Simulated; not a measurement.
## Cost against accuracy for a junction: linear W chain

How cheap may the settings be?

Calculated with an electronic-structure code; DFT PBE, plane waves, PAW; relaxation of a chain's period, in the first sound run; inputs show where later runs differ.

## Step 1: Starting point

The cell holds 1 atom: 1 W. Its edges and angles: a = 7.500 Å, b = 7.500 Å, c = 3.013 Å, α = 90.0°, β = 90.0°, γ = 90.0°. Vacuum lies along a and b. The structure's axis is c.

## Step 2: Relaxation of atoms and period

Band widths follow the bond lengths, so the chain is relaxed first. The atoms and the third cell vector are free; the box across stays fixed as vacuum. Moments are seeded so that a magnetic state can form if it lies lower. A Fermi-Dirac smearing is set since the result may be a metal. The pressure printed is a third of the stress's trace over the whole box, vacuum included; only the stress along the axis is relaxed.

input.yaml

```yaml
crystal:
  lattice:
    - [7.5, 0.0, 0.0]
    - [0.0, 7.5, 0.0]
    - [0.0, 0.0, 3.0132]
  atoms:
    - { symbol: W, position: [0.5, 0.5, 0.0], spin: 2.0 }
magnetization:
  spin_polarized: true
kpoints:
  mp_grid: { grid: [1, 1, 27] }
scf:
  occupations: { method: fermi_dirac, width: 0.05 }
hamiltonian:
  xc: pbe
relax:
  cell: { fix: [a, b, alpha, beta, gamma] }
  max_steps: 60
```

On the command line:

```sh
$ dft run input.yaml --threads 4 --pin off --max-ram 8192MiB --backend cpu --events-out ev --progress --plain --runs-dir out
```

Numbers of over 12 decimals in the logs are rounded to 6 here.

The log of the run:

```text
Engine: dft, x86_64-unknown-linux-gnu
Pseudopotentials: kind: paw
Pseudopotential: W, paw, valence charge 14, recommended cutoff 420 eV (normal), W.paw
Functional definition: PBE
  parameter kappa = 0.804
  parameter beta = 0.066725
  exchange = pbe_x(kappa = kappa, mu = beta*pi^2/3)
  correlation = pbe_c(beta = beta)
Crystal: 1 atoms, lattice volume = 169.493 Å³
Basis set: ecut = 420 eV, 3323 PW (Γ), exchange–correlation on 108×108×48 points (8 copies of the dense FFT grid, shifted against one another)
Bands: 12, of which v1, the nominal top of the filled ones, is band 7 counted from 1 (6 counted from 0)
Symmetry: 16 space group operations
Space group: P4/mmm (ITA 123), of the structure as read, at distance tolerance 5.5e-5 Å
Magnetic group: BNS 123.339 (UNI 999), of the structure as read, at distance tolerance 5.5e-5 Å
k-points: 14 of 27
Non-local potential: W, projectors of the file, l = 0: 3, l = 1: 2, l = 2: 2, l = 3: 1
PAW form: soft (Blöchl's): semilocal exchange-correlation on the pseudo side does not see the compensation charge
PAW one-centre angular grid: W, 590 points (default); XC on 64 Gauss nodes
Initial density: superposition of atomic densities (neutral atoms: chi_scale 0, normalization atom)
Starting moments: Σ|m| = 2 μB on 1 of 1 site
Initial wavefunctions: pseudopotential atomic-orbital guess
Functional: x = pbe(κ = 0.804, μ = 0.219515), c = pbe(β = 0.066725)
iter 1 solved again at ethr=2.50e-3 eV; its pass at ethr=3.10e-3 eV (dr2=3.50e-1 eV) is discarded
SCF iter   1: F=—  HF=-10377.407498 eV  |F-HF|=—  |Δ(HF+E_count)|=         —  Δρ=1.26e-2 (↑5.89e-3 ↓1.26e-2)  dr2=3.57e-1  dr2_m=1.05e-1  M=2.446 μB ∫|m|=2.446 μB  β_m=0.30  ethr=2.50e-3  ⟨swp⟩=1.0  Hψ=2381  notcnv=0
Mixer restart at iter 1: flushing history
preconditioner: auto → LDOS  [metal: Δε(μ)=0.050 eV  Ē_g=3.305 eV  σ=0.050 eV  W_gap=0.24  n_scr=12 (ndim 8)  ℏωp=7.0 eV  f_vac=0.606  D(μ)=5.45/eV (n_scr^D=42)]
spin=Collinear: LDOS preconditioning applied to the charge; magnetization (m = ρ↑ − ρ↓) channel mixes plain (no charge-response kernel on spin).
SCF iter   2: F=—  HF=-10377.445741 eV  |F-HF|=—  |Δ(HF+E_count)|=   3.82e-2  Δρ=9.43e-3 (↑6.07e-3 ↓9.43e-3)  dr2=1.58e-1  dr2_m=7.77e-2  M=2.594 μB ∫|m|=2.594 μB  β_m=0.64  ethr=2.50e-3  ⟨swp⟩=1.5  Hψ=370  notcnv=0
SCF iter   3: F=—  HF=-10377.892143 eV  |F-HF|=—  |Δ(HF+E_count)|=         —  Δρ=1.53e-2 (↑1.53e-2 ↓1.29e-2)  dr2=1.03e-1  dr2_m=2.78e-1  M=4.028 μB ∫|m|=4.028 μB  β_m=1.00  ethr=1.13e-3  ⟨swp⟩=3.0  Hψ=705  notcnv=0
Mixer restart at iter 3: flushing history
SCF iter   4: F=—  HF=-10377.936932 eV  |F-HF|=—  |Δ(HF+E_count)|=   4.48e-2  Δρ=2.97e-3 (↑2.97e-3 ↓2.20e-3)  dr2=2.26e-2  dr2_m=5.29e-3  M=4.263 μB ∫|m|=4.263 μB  β_m=0.64  ethr=3.57e-4  ⟨swp⟩=2.8  Hψ=809  notcnv=0  defer=8
SCF iter   5: F=—  HF=-10377.939987 eV  |F-HF|=—  |Δ(HF+E_count)|=   3.05e-3  Δρ=1.92e-3 (↑1.70e-3 ↓1.92e-3)  dr2=8.67e-4  dr2_m=4.78e-3  M=4.363 μB ∫|m|=4.363 μB  β_m=0.75  ethr=1.61e-4  ⟨swp⟩=2.4  Hψ=721  notcnv=0  defer=10
SCF iter   6: F=—  HF=-10377.944467 eV  |F-HF|=—  |Δ(HF+E_count)|=   4.48e-3  Δρ=8.91e-4 (↑8.17e-4 ↓8.91e-4)  dr2=1.35e-4  dr2_m=1.08e-3  M=4.403 μB ∫|m|=4.403 μB  β_m=0.88  ethr=6.19e-6  ⟨swp⟩=2.1  Hψ=623  notcnv=0  defer=11
SCF iter   7: F=—  HF=-10377.946323 eV  |F-HF|=—  |Δ(HF+E_count)|=   1.86e-3  Δρ=4.95e-4 (↑4.95e-4 ↓4.48e-4)  dr2=2.50e-5  dr2_m=3.40e-4  M=4.458 μB ∫|m|=4.458 μB  β_m=0.94  ethr=9.64e-7  ⟨swp⟩=2.4  Hψ=641  notcnv=0  defer=11
SCF iter   8: F=—  HF=-10377.946751 eV  |F-HF|=—  |Δ(HF+E_count)|=   4.28e-4  Δρ=3.87e-4 (↑3.87e-4 ↓3.44e-4)  dr2=2.39e-5  dr2_m=2.04e-4  M=4.501 μB ∫|m|=4.501 μB  β_m=0.55  ethr=1.79e-7  ⟨swp⟩=2.3  Hψ=621  notcnv=0  defer=11
SCF iter   9: F=-10377.947163 eV  HF=-10377.947152 eV  |F-HF|=1.10e-5  |Δ(HF+E_count)|=   4.02e-4  Δρ=1.37e-4 (↑1.37e-4 ↓1.13e-4)  dr2=1.58e-5  dr2_m=1.88e-5  M=4.587 μB ∫|m|=4.587 μB  β_m=0.85  ethr=1.71e-7  ⟨swp⟩=3.5  Hψ=777  notcnv=0  defer=11
SCF iter  10: F=-10377.947187 eV  HF=-10377.947178 eV  |F-HF|=8.94e-6  |Δ(HF+E_count)|=   2.58e-5  Δρ=4.91e-5 (↑4.91e-5 ↓4.72e-5)  dr2=7.50e-7  dr2_m=3.34e-6  M=4.596 μB ∫|m|=4.596 μB  β_m=0.92  ethr=1.13e-7  ⟨swp⟩=2.4  Hψ=612  notcnv=0  defer=11
SCF iter  11: F=-10377.947192 eV  HF=-10377.947192 eV  |F-HF|=1.70e-7  |Δ(HF+E_count)|=   1.39e-5  Δρ=3.27e-5 (↑3.27e-5 ↓2.74e-5)  dr2=1.44e-7  dr2_m=1.38e-6  M=4.609 μB ∫|m|=4.609 μB  β_m=0.96  ethr=5.35e-9  ⟨swp⟩=3.5  Hψ=718  notcnv=0  defer=11
SCF iter  12: F=-10377.947193 eV  HF=-10377.947193 eV  |F-HF|=2.48e-8  |Δ(HF+E_count)|=   9.47e-7  Δρ=8.69e-6 (↑8.69e-6 ↓7.62e-6)  dr2=1.59e-8  dr2_m=1.01e-7  M=4.604 μB ∫|m|=4.604 μB  β_m=0.91  ethr=1.03e-9  ⟨swp⟩=3.4  Hψ=698  notcnv=0  defer=11
SCF iter  13: F=-10377.947193 eV  HF=-10377.947193 eV  |F-HF|=1.18e-9  |Δ(HF+E_count)|=   6.08e-8  Δρ=2.17e-6 (↑2.17e-6 ↓2.02e-6)  dr2=1.25e-9  dr2_m=6.59e-9  M=4.605 μB ∫|m|=4.605 μB  β_m=0.96  ethr=1.13e-10  ⟨swp⟩=2.3  Hψ=557  notcnv=0  defer=11
SCF iter  14: F=-10377.947193 eV  HF=-10377.947193 eV  |F-HF|=2.53e-10  |Δ(HF+E_count)|=   4.50e-9  Δρ=4.01e-7 (↑4.01e-7 ↓3.54e-7)  dr2=7.70e-11  dr2_m=2.05e-10  M=4.605 μB ∫|m|=4.605 μB  ethr=8.91e-12  ⟨swp⟩=1.1  Hψ=1011  notcnv=0
at 1 of the mixer's solves, the last at iteration 8, it left a direction of its history that read negative out of its fit and stepped the other way along it
SCF 1 converged in 14 iterations: F = -10377.947193 eV  dr2 = 7.70e-11
  greatest PAW one-centre occupation: 1.000 electrons in one spin orbital (limit 2), on the W atom at site 0 (counted from 0), in its partial waves of l = 0
relax step   1: F+E_penalty+E_count = -10377.94719322 eV  Δ(F+E_penalty+E_count) = +0.000e0 eV  max|allowed force component| = 0.000e0 eV/Å  Δτ_max = 0.0000 Å  P = -1.013 GPa  Ω = 169.493 Å³  fix = [a, b, alpha, beta, gamma]  reactions: a -0.145, b -0.145 GPa  (14 SCF iters, dr2 threshold 1.00e-7 eV, accepted)
Crystal: 1 atoms, lattice volume = 161.673 Å³
Basis set: ecut = 420 eV, 3145 PW (Γ), exchange–correlation on 108×108×48 points (8 copies of the dense FFT grid, shifted against one another)
Initial density: handed on by an earlier stage of this run
Starting moments: Σ|m| = 2 μB on 1 of 1 site; this step starts from the density that it was given
Initial wavefunctions: those handed on with the density
iter 1 solved again at ethr=5.91e-5 eV; its pass at ethr=3.10e-3 eV (dr2=8.27e-3 eV) is discarded
[...]
SCF iter  10: F=-10378.365919 eV  HF=-10378.365919 eV  |F-HF|=1.36e-10  |Δ(HF+E_count)|=   3.55e-8  Δρ=1.22e-6 (↑1.22e-6 ↓5.87e-7)  dr2=1.27e-9  dr2_m=9.11e-10  M=2.985 μB ∫|m|=2.985 μB  ethr=1.38e-10  ⟨swp⟩=2.1  Hψ=1074  notcnv=0
SCF 3 converged in 10 iterations: F = -10378.365919 eV  dr2 = 1.27e-9
relax step   3: F+E_penalty+E_count = -10378.36591852 eV  Δ(F+E_penalty+E_count) = -2.359e-1 eV  max|allowed force component| = 0.000e0 eV/Å  Δτ_max = 0.0000 Å  P = -1.788 GPa  Ω = 153.410 Å³  energy of the carried Pulay correction = +5.304e-4 eV  fix = [a, b, alpha, beta, gamma]  reactions: a -0.169, b -0.169 GPa  (10 SCF iters, dr2 threshold 1.00e-7 eV, accepted)
[...]
relax step   4: F+E_penalty+E_count = -10378.67958164 eV  Δ(F+E_penalty+E_count) = -3.137e-1 eV  max|allowed force component| = 0.000e0 eV/Å  Δτ_max = 0.0000 Å  P = -2.135 GPa  Ω = 145.147 Å³  energy of the carried Pulay correction = +8.392e-4 eV  fix = [a, b, alpha, beta, gamma]  reactions: a -0.220, b -0.220 GPa  (9 SCF iters, dr2 threshold 1.00e-7 eV, accepted)
[...]
relax step   5: F+E_penalty+E_count = -10378.96081452 eV  Δ(F+E_penalty+E_count) = -2.812e-1 eV  max|allowed force component| = 0.000e0 eV/Å  Δτ_max = 0.0000 Å  P = -2.225 GPa  Ω = 136.885 Å³  energy of the carried Pulay correction = +1.178e-3 eV  fix = [a, b, alpha, beta, gamma]  reactions: a -0.232, b -0.232 GPa  (30 SCF iters, dr2 threshold 1.00e-7 eV, accepted)
[...]
relax step   6: F+E_penalty+E_count = -10379.12413765 eV  Δ(F+E_penalty+E_count) = -1.633e-1 eV  max|allowed force component| = 0.000e0 eV/Å  Δτ_max = 0.0000 Å  P = -0.059 GPa  Ω = 128.622 Å³  energy of the carried Pulay correction = +1.551e-3 eV  fix = [a, b, alpha, beta, gamma]  reactions: a -0.231, b -0.231 GPa  (11 SCF iters, dr2 threshold 1.00e-7 eV, accepted)
[...]
relax step   7: F+E_penalty+E_count = -10379.12440007 eV  Δ(F+E_penalty+E_count) = -2.624e-4 eV  max|allowed force component| = 0.000e0 eV/Å  Δτ_max = 0.0000 Å  P = -0.166 GPa  Ω = 128.984 Å³  energy of the carried Pulay correction = +1.534e-3 eV  fix = [a, b, alpha, beta, gamma]  reactions: a -0.231, b -0.231 GPa  (11 SCF iters, dr2 threshold 1.00e-7 eV, accepted)
Basis set: ecut = 420 eV, 2511 PW (Γ), exchange–correlation on 108×108×32 points (8 copies of the dense FFT grid, shifted against one another)
Initial wavefunctions: pseudopotential atomic-orbital guess (no wavefunctions were taken with the density)
iter 1 solved again at ethr=1.04e-7 eV; its pass at ethr=3.10e-3 eV (dr2=1.46e-5 eV) is discarded
SCF iter   1: F=—  HF=-10379.123828 eV  |F-HF|=—  |Δ(HF+E_count)|=         —  Δρ=5.56e-5 (↑5.56e-5 ↓5.56e-5)  dr2=2.25e-6  dr2_m=6.81e-12  M=0.000 μB ∫|m|=0.000 μB  β_m=0.65  ethr=1.04e-7  ⟨swp⟩=3.6  Hψ=3088  notcnv=0
preconditioner: auto → LDOS  [metal: Δε(μ)=0.063 eV  Ē_g=5.235 eV  σ=0.050 eV  W_gap=0.30  n_scr=8 (ndim 8)  ℏωp=8.0 eV  f_vac=0.625  D(μ)=2.96/eV (n_scr^D=20)]
spin=Collinear: LDOS preconditioning applied to the charge; magnetization (m = ρ↑ − ρ↓) channel mixes plain (no charge-response kernel on spin).
SCF iter   2: F=—  HF=-10379.123827 eV  |F-HF|=—  |Δ(HF+E_count)|=   6.26e-7  Δρ=2.00e-5 (↑2.00e-5 ↓1.99e-5)  dr2=3.33e-7  dr2_m=2.77e-12  M=0.000 μB ∫|m|=0.000 μB  β_m=0.61  ethr=1.61e-8  ⟨swp⟩=2.0  Hψ=536  notcnv=0
SCF iter   3: F=—  HF=-10379.123828 eV  |F-HF|=—  |Δ(HF+E_count)|=   2.80e-7  Δρ=3.56e-6 (↑3.56e-6 ↓3.55e-6)  dr2=1.75e-8  dr2_m=8.56e-13  M=0.000 μB ∫|m|=0.000 μB  β_m=0.72  ethr=2.38e-9  ⟨swp⟩=2.6  Hψ=544  notcnv=0
SCF iter   4: F=—  HF=-10379.123828 eV  |F-HF|=—  |Δ(HF+E_count)|=   9.77e-8  Δρ=9.55e-7 (↑9.51e-7 ↓9.55e-7)  dr2=1.92e-9  dr2_m=3.01e-13  M=0.000 μB ∫|m|=0.000 μB  β_m=0.81  ethr=1.25e-10  ⟨swp⟩=2.0  Hψ=424  notcnv=0
SCF iter   5: F=—  HF=-10379.123828 eV  |F-HF|=—  |Δ(HF+E_count)|=   4.34e-9  Δρ=2.81e-7 (↑2.80e-7 ↓2.81e-7)  dr2=2.48e-10  dr2_m=1.01e-13  M=0.000 μB ∫|m|=0.000 μB  β_m=0.84  ethr=1.37e-11  ⟨swp⟩=2.1  Hψ=447  notcnv=0
SCF iter   6: F=—  HF=-10379.123828 eV  |F-HF|=—  |Δ(HF+E_count)|=   8.00e-9  Δρ=8.91e-8 (↑8.71e-8 ↓8.91e-8)  dr2=1.08e-11  dr2_m=4.23e-14  M=0.000 μB ∫|m|=0.000 μB  β_m=0.86  ethr=1.77e-12  ⟨swp⟩=2.0  Hψ=426  notcnv=0
SCF iter   7: F=-10379.123828 eV  HF=-10379.123828 eV  |F-HF|=1.82e-12  |Δ(HF+E_count)|=  7.82e-11  Δρ=2.37e-8 (↑2.37e-8 ↓2.37e-8)  dr2=5.95e-13  dr2_m=5.94e-15  M=0.000 μB ∫|m|=0.000 μB  ethr=1.00e-12  ⟨swp⟩=4.2  Hψ=1291  notcnv=0
the starting moments were not kept: the SCF closed with an absolute magnetisation of 1.6e-6 μB, where they sum to 2 μB in size (1 site). That is at most 0.1 of that sum. Measured as dr2_m measures the in/out step, that magnetisation stands 6.0e-13 eV from none, at or under the dr2_threshold of 1.0e-11 eV: it is no larger than a step whose dr2_m would equal this threshold.
SCF 8 converged in 7 iterations: F = -10379.123828 eV  dr2 = 5.95e-13
relax step   8: F+E_penalty+E_count = -10379.12382760 eV  Δ(F+E_penalty+E_count) = +5.725e-4 eV  max|allowed force component| = 0.000e0 eV/Å  Δτ_max = 0.0000 Å  P = -0.170 GPa  Ω = 128.984 Å³  fix = [a, b, alpha, beta, gamma]  reactions: a -0.234, b -0.234 GPa  stress off target by 4.33e-2 GPa on what of the cell is left free  SCF on the basis re-selected at this cell (its energy is not comparable with the rows above)  (7 SCF iters)
basis re-selected at this cell: Δ(F+E_penalty+E_count) = +5.725e-4 eV, ΔP = -0.004 GPa vs the last step (what re-selecting the basis moved, of the pressure what is left beyond the Pulay correction that the steps carried, after the strain that the cell walked since its last selection, with what the two solves' SCF thresholds leave and, on support functions, any second-order correction that the steps lacked; it is no measure of the basis error at this ecutwfc). The dense FFT grid was sized anew with the basis: this SCF ran on 54×54×16 points, the steps before it on 54×54×24, so part of this shift can come from that change (see relax.cell in the input reference). [rest of the remark cut]
SCF converged after 7 iterations
Magnetization: 0.0000 μB (7.0000 up, 7.0000 down)
Absolute magnetization: 0.0000 μB (∫|ρ↑−ρ↓|, with the PAW one-centre terms)
Spin contamination: 0.0000 ħ² per cell (⟨S²⟩ above its minimum at these occupations)
Per-site moments (μB) at R_I (Å): [(9.034977555827356e-7, 0.945882)]
Free energy (F): -10379.123828 eV
Harris-Foulkes:  -10379.123828 eV  (|F-HF|=1.82e-12)
Internal energy: -10379.100189 eV  (E = F + TS)
E sigma→0 (E₀):  -10379.112008 eV
Entropy (-TS):   -0.023638 eV (-23.638 meV/atom)
Fermi energy:    -1.338717 eV
--- Per-component energies (eV) ---
  E_band       = -403.685229
  E_kinetic    = 445.741417
  E_local      = -2919.809245  (includes V_loc(G=0)·N_el)
  E_nonlocal   = 6.672472
  E_hartree    = 1210.700828
  E_xc         = -261.468049
  E_vxc        = -231.490145  (∫ρ·V_xc dr)
  E_paw        = -8563.764541  (= ΣΔE_a)
  E_vpaw       = -126.201320  (= ΣTr[D̂ρ^β])
  E_aug_tail   = -0.000061  (compensation charges beyond the density's cutoff)
  E_ewald      = -297.173010
  E_smearing   = -0.023638  (= −TS)
  E_closure    = 0.000000  (closes the sum)
  Σ components = -10379.123828   (vs F -10379.123828, Δ=0.00e0)
--- Forces (eV/Å), atoms counted from 1 ---
  atom   1  W      0.00000000     0.00000000     0.00000000
  max |Σ_I F_I| component: 1.01e-28 eV/Å
--- Stress (GPa, compression-positive) ---
       -0.233798       0.000000       0.000000
        0.000000      -0.233798       0.000000
        0.000000       0.000000      -0.043329
  P = ⅓ Tr σ = -0.1703 GPa (-1.703 kbar)
--- Relaxed structure (7 steps of the walk, 7 accepted, 1 SCFs on fresh bases) ---
  F+E_penalty+E_count = -10379.12382760 eV   max|allowed force component| = 0.000e0 eV/Å   (the final SCF, on the basis selected at the relaxed cell)
  cell:  # Å, volume = 128.9839 Å³
    - [7.5, 0.0, 0.0]
    - [0.0, 7.5, 0.0]
    - [0.0, 0.0, 2.293047]
  atoms:
    - { symbol: W, position: [0.5, 0.5, 0.0] }
```

The job ended after 9.1 s (4 threads of Intel Xeon Platinum 8488C (Sapphire Rapids), shared host; peak memory 0.5 GiB).

The steps of the relaxation:

| step | energy less that of the first step (eV) | largest force component (eV/Å) | pressure (GPa) | volume (Å³) |
| --- | --- | --- | --- | --- |
| 1 | 0.0000 | 0.0000 | -1.01 | 169.49 |
| 2 | -0.1828 | 0.0000 | -1.52 | 161.67 |
| 3 | -0.4187 | 0.0000 | -1.79 | 153.41 |
| 4 | -0.7324 | 0.0000 | -2.14 | 145.15 |
| 5 | -1.0136 | 0.0000 | -2.22 | 136.88 |
| 6 | -1.1769 | 0.0000 | -0.06 | 128.62 |
| 7 | -1.1772 | 0.0000 | -0.17 | 128.98 |
| 8* | -1.1766 | 0.0000 | -0.17 | 128.98 |

Relaxation steps marked * repeat the geometry before them on a plane-wave basis chosen anew for their cell, so energy and pressure can jump there.

| cell as run | before | after | change |
| --- | --- | --- | --- |
| c (Å) | 3.013 | 2.293 | -23.9 % |

Final coordinates:

```cif
data_structure
_symmetry_space_group_name_H-M 'P 1'
_symmetry_Int_Tables_number 1
_cell_length_a 7.5000
_cell_length_b 7.5000
_cell_length_c 2.2930
_cell_angle_alpha 90.000
_cell_angle_beta 90.000
_cell_angle_gamma 90.000
_cell_volume 128.98
loop_
_atom_site_label
_atom_site_type_symbol
_atom_site_fract_x
_atom_site_fract_y
_atom_site_fract_z
_atom_site_occupancy
W1 W 0.50000 0.50000 0.00000 1
```

Numbers from this step:

```
energy at zero smearing    : -10379.1120 eV
cell length along the wire : 2.293 Å
```

The cell's length comes to 2.293 Å with no moment. That is -24 % against the start, more than a small adjustment.

The cell shrank by 23.9 % in its periodic edges.

(Continued in part 2 of 4.)

[Logs are printed without paths, hosts, clocks, repeated set-up lines and the standing remarks that a program may print on its own settings, such as how far it seeks lower states.]

[Hosts, paths, dates, database ids (printed as entryN), source tags and the programs' standing remarks are cut or masked in the printed files.]
